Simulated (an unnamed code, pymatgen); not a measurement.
# Indexing a powder pattern

Radiation: X-rays of λ = 1.2398 Å. One phase. It contains Ba, Cr and S.

The pattern is calculated, not measured: kinematic powder X-ray diffraction, neutral independent atoms without anomalous dispersion, Lorentz-polarisation factor of an unpolarised beam without monochromator (pymatgen; isotropic B of 0.9 Å² (Ba), 1.57 Å² (Cr) and 1.33 Å² (S)). Listed are lines of intensity 0.1 or more between 10° and 80°.

| 2θ (°) | d (Å) | I |
| --- | --- | --- |
| 14.990 | 4.7522 | 8.1 |
| 21.261 | 3.3603 | 100.0 |
| 26.116 | 2.7437 | 52.8 |
| 30.245 | 2.3761 | 64.9 |
| 33.917 | 2.1253 | 5.7 |
| 37.268 | 1.9401 | 40.3 |
| 43.302 | 1.6802 | 39.3 |
| 46.075 | 1.5841 | 3.4 |
| 48.724 | 1.5028 | 16.2 |
| 51.270 | 1.4329 | 18.3 |
| 53.728 | 1.3719 | 11.9 |
| 56.110 | 1.3180 | 1.6 |
| 58.428 | 1.2701 | 16.5 |
| 62.903 | 1.1881 | 4.9 |
| 65.073 | 1.1526 | 2.0 |
| 67.205 | 1.1201 | 7.1 |
| 69.304 | 1.0902 | 6.3 |
| 71.375 | 1.0626 | 11.8 |
| 73.420 | 1.0370 | 1.4 |
| 75.445 | 1.0132 | 3.0 |
| 79.441 | 0.9700 | 7.8 |

Q: What are the crystal system, the lattice parameters and the possible space groups?

Take 1/d² = (2 sin θ/λ)² for each line. The values are whole multiples N of one number, 0.044280 Å⁻², so the metric is cubic with N = h² + k² + l².

| 2θ (°) | 1/d² (Å⁻²) | N | hkl | a = d√N (Å) |
| --- | --- | --- | --- | --- |
| 14.990 | 0.04428 | 1 | 100 | 4.7524 |
| 21.261 | 0.08856 | 2 | 110 | 4.7523 |
| 26.116 | 0.13284 | 3 | 111 | 4.7522 |
| 30.245 | 0.17711 | 4 | 200 | 4.7523 |
| 33.917 | 0.22139 | 5 | 210 | 4.7523 |
| 37.268 | 0.26568 | 6 | 211 | 4.7522 |
| 43.302 | 0.35424 | 8 | 220 | 4.7522 |
| 46.075 | 0.39852 | 9 | 221, 300 | 4.7522 |
| 48.724 | 0.44280 | 10 | 310 | 4.7522 |
| 51.270 | 0.48708 | 11 | 311 | 4.7522 |
| 53.728 | 0.53136 | 12 | 222 | 4.7522 |
| 56.110 | 0.57563 | 13 | 320 | 4.7523 |
| 58.428 | 0.61991 | 14 | 321 | 4.7523 |
| 62.903 | 0.70848 | 16 | 400 | 4.7522 |
| 65.073 | 0.75276 | 17 | 410, 322 | 4.7522 |
| 67.205 | 0.79704 | 18 | 411, 330 | 4.7522 |
| 69.304 | 0.84131 | 19 | 331 | 4.7522 |
| 71.375 | 0.88560 | 20 | 420 | 4.7522 |
| 73.420 | 0.92986 | 21 | 421 | 4.7523 |
| 75.445 | 0.97416 | 22 | 332 | 4.7522 |
| 79.441 | 1.06272 | 24 | 422 | 4.7522 |

Cell: a = 4.7522 Å; volume 107.3 Å³.

In the true structure no condition holds for general hkl: the lattice is primitive. The space group sets no further condition on zones or rows. Absences alone leave P23, Pm-3, P432, P-43m and Pm-3m; intensities must choose among them.

The lines alone don't give the cell's content. In the model, 1 formula unit of BaCrS3 fills the cell, 21.5 Å³ a site, density 4.42 g/cm³.

The structure behind the pattern is BaCrS₃ in Pm-3m (no. 221):

```csv
site,atom,x,y,z
1a,Ba,0,0,0
1b,Cr,1/2,1/2,1/2
3c,S,1/2,1/2,0
```

The structure is made up (other elements in a known structure type) and was relaxed with DFT (PBE) in that symmetry; it need not be stable.

What the underlying runs cost (BaCrS3), all on 4 threads of Arm Neoverse V1, shared host:

| program | run | level | atoms | k-mesh | cutoff | wall time |
| --- | --- | --- | --- | --- | --- | --- |
| pymatgen | X-ray powder pattern | – | – | – | – | 1.2 s |
| unnamed code | cell relaxation | PBE, spin-polarised | 5 | 6×6×6 | 420 eV | 9.2 s |

[Logs are printed without paths, hosts, clocks, repeated set-up lines and the standing remarks that a program may print on its own settings, such as how far it seeks lower states.]

[A formula made up here can match a known compound.]
